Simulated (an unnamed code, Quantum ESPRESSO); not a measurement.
# honeycomb PbTe, layer by layer, part 5 of 9

Wanted: polarisability and band edges of honeycomb PbTe, layer by layer.

Quantum ESPRESSO 7.5; plane-wave DFT, vdW-DF-cx, GBRV ultrasoft pseudopotentials made under PBE; geometry by the unnamed code with PAW datasets.

So far. Step 6 (Potential by pp.x, 1 layer): The slope in the vacuum is 0.100 eV/Å for an applied 0.10 V/Å, as it should be. Step 7 (Band structure, 1 layer: no field): Along this path the valence top lies at Γ and the conduction bottom at Γ.

## (12) Self-consistent run, 2 layers: field 0.1 V/Å

n2.f1.in reads:

```
&control
  prefix = 'n2.f1'
  outdir = './out'
  pseudo_dir = './pseudo'
  calculation = 'scf'
  tprnfor = .true.
  tefield = .true.
  dipfield = .true.
/
&system
  ibrav = 0
  nat = 4
  ntyp = 2
  ecutwfc = 40
  ecutrho = 200
  input_dft = 'vdw-df-cx'
  occupations = 'smearing'
  smearing = 'fd'
  degauss = 0.004
  edir = 3
  emaxpos = 0.97
  eopreg = 0.04
  eamp = 0.00194469
  nbnd = 24
/
&electrons
  conv_thr = 1e-09
  mixing_beta = 0.4
  electron_maxstep = 120
  mixing_mode = 'plain'
  startingpot = 'file'
/
ATOMIC_SPECIES
  Te  127.6000  te_pbe_v1.uspp.F.UPF
  Pb  207.2000  pb_pbe_v1.uspp.F.UPF
CELL_PARAMETERS angstrom
  4.26764573709241 0.00000000000000 -0.00000000000000
  -2.13382286854620 3.69588962267439 -0.00000000000000
  -0.00000000000000 -0.00000000000000 23.70000000000000
ATOMIC_POSITIONS crystal
  Te  0.666666666667 0.333333333333 0.345903392206
  Pb  0.333333333333 0.666666666667 0.418075721637
  Te  0.333333333333 0.666666666667 0.581773818634
  Pb  0.666666666667 0.333333333333 0.654247067522
K_POINTS automatic
  6 6 1 0 0 0
```

The run is started by

```
$ cp -r out/n2.f0.save out/n2.f1.save
$ OMP_NUM_THREADS=1 mpirun -n 4 pw.x -nk 2 -in n2.f1.in > n2.f1.out
```

Output:

```text
[banner, memory and clock lines left out]
Program PWSCF v.7.5 starts
[...]
number of electrons       =        40.00
     number of Kohn-Sham states=           24
     kinetic-energy cutoff     =      40.0000  Ry
     charge density cutoff     =     200.0000  Ry
[...]
number of k points=    20  Fermi-Dirac smearing, width (Ry)=  0.0040
[...]
Dense  grid:   120453 G-vectors     FFT dimensions: (  40,  40, 216)
[...]
The initial density is read from file :
[...]
negative rho (up, down):  3.604E-02 0.000E+00
[...]
Starting wfcs are   26 randomized atomic wfcs
[...]
negative rho (up, down):  3.547E-02 0.000E+00
[...]
estimated scf accuracy    <       0.02408748 Ry
[...]
negative rho (up, down):  3.538E-02 0.000E+00
[...]
estimated scf accuracy    <       2.97163575 Ry
[...]
negative rho (up, down):  3.533E-02 0.000E+00
[...]
estimated scf accuracy    <       0.00441191 Ry
[...]
negative rho (up, down):  3.525E-02 0.000E+00
[...]
estimated scf accuracy    <       0.00456503 Ry
[...]
negative rho (up, down):  3.521E-02 0.000E+00
[...]
estimated scf accuracy    <       0.00338648 Ry
[...]
negative rho (up, down):  3.521E-02 0.000E+00
[...]
estimated scf accuracy    <       0.00260595 Ry
[...]
negative rho (up, down):  3.524E-02 0.000E+00
[...]
estimated scf accuracy    <       0.00160602 Ry
[...]
negative rho (up, down):  3.530E-02 0.000E+00
[...]
estimated scf accuracy    <       0.00107619 Ry
[...]
negative rho (up, down):  3.534E-02 0.000E+00
[...]
estimated scf accuracy    <       0.00049537 Ry
[...]
negative rho (up, down):  3.532E-02 0.000E+00
[...]
estimated scf accuracy    <       0.00059369 Ry
[...]
negative rho (up, down):  3.522E-02 0.000E+00
[...]
estimated scf accuracy    <       0.00028007 Ry
[...]
negative rho (up, down):  3.506E-02 0.000E+00
[...]
estimated scf accuracy    <       0.00003020 Ry
[...]
negative rho (up, down):  3.488E-02 0.000E+00
[...]
estimated scf accuracy    <       0.00003598 Ry
[...]
negative rho (up, down):  3.485E-02 0.000E+00
[...]
estimated scf accuracy    <       0.00005001 Ry
[...]
negative rho (up, down):  3.495E-02 0.000E+00
[...]
estimated scf accuracy    <       0.00005273 Ry
[...]
negative rho (up, down):  3.454E-02 0.000E+00
[...]
estimated scf accuracy    <       0.00004731 Ry
[...]
negative rho (up, down):  3.566E-02 0.000E+00
[...]
estimated scf accuracy    <       0.00008602 Ry
[...]
negative rho (up, down):  3.611E-02 0.000E+00
[...]
estimated scf accuracy    <       0.00000759 Ry
[...]
negative rho (up, down):  3.604E-02 0.000E+00
[...]
estimated scf accuracy    <       0.00000053 Ry
[...]
negative rho (up, down):  3.604E-02 0.000E+00
[...]
estimated scf accuracy    <       0.00000034 Ry
[...]
negative rho (up, down):  3.606E-02 0.000E+00
[...]
estimated scf accuracy    <       0.00000031 Ry
[...]
negative rho (up, down):  3.606E-02 0.000E+00
[...]
estimated scf accuracy    <       0.00000017 Ry
[...]
negative rho (up, down):  3.607E-02 0.000E+00
[...]
estimated scf accuracy    <          4.9E-09 Ry
[...]
negative rho (up, down):  3.607E-02 0.000E+00
[...]
estimated scf accuracy    <          5.8E-09 Ry
[...]
negative rho (up, down):  3.606E-02 0.000E+00
[...]
Computed dipole along edir(3) :
        Dipole                0.5567 Ry au,          1.4149 Debye
        Dipole field          0.0028 Ry au,
        E field amplitude [Ha a.u.]:  1.9447E-03
        Potential amp.       -0.0712 Ry
        Total length         42.9950 bohr
[...]
the Fermi energy is     0.1450 ev
!    total energy              =    -380.44182535 Ry
     estimated scf accuracy    <          4.6E-10 Ry
     smearing contrib. (-TS)   =      -0.00004971 Ry
     internal energy E=F+TS    =    -380.44177564 Ry
[...]
one-electron contribution =    -996.66720239 Ry
     hartree contribution      =     511.49115450 Ry
     xc contribution           =    -154.55122745 Ry
     ewald contribution        =     259.28612114 Ry
     electric field correction =      -0.00062144 Ry
     convergence has been achieved in  25 iterations
     negative rho (up, down):  3.606E-02 0.000E+00
[...]
Total force =     0.009014     Total SCF correction =     0.000083
[...]
```

Read from the output:

| Quantity | Value |
| --- | --- |
| free energy | -5176.1747 eV |
| energy at zero smearing | -5176.1744 eV |
| Fermi energy | 0.145 eV |
| dipole along the normal | 0.2946 e·Å |
| valence top, on the run's zero | -0.1312 eV |
| conduction bottom, on the run's zero | 0.4273 eV |
| gap by band count | 0.5585 eV |

## (13) Electrostatic potential, 2 layers

n2.f1.pot.in reads:

```
&inputpp
  prefix = 'n2.f1'
  outdir = './out'
  filplot = 'n2.f1.pot.dat'
  plot_num = 11
/
```

The run is started by

```
$ OMP_NUM_THREADS=1 mpirun -n 4 pp.x -in n2.f1.pot.in > n2.f1.pot.out
```

Numbers from this step:

| Property | Result |
| --- | --- |
| slope of the potential above | 0.1005 eV/Å |
| upper vacuum line continued to the top atoms, over the valence top | 3.136 eV |
| slope of the potential below | 0.09987 eV/Å |
| lower vacuum line continued to the bottom atoms, over the valence top | 5.787 eV |

The slope in the vacuum is 0.100 eV/Å for an applied 0.10 V/Å, as it should be.

[end of part 5 of 9]

[Logs are printed without paths, hosts, clocks, repeated set-up lines and the standing remarks that a program may print on its own settings, such as how far it seeks lower states.]

[Hosts, paths, dates, database ids (printed as entryN), source tags and the programs' standing remarks are cut or masked in the printed files.]

[Maps of the electrostatic potential energy from the unnamed code leave out the sawtooth potential of an applied field or a dipole correction, so their vacuum need not be flat; planar profiles and work functions include it.]
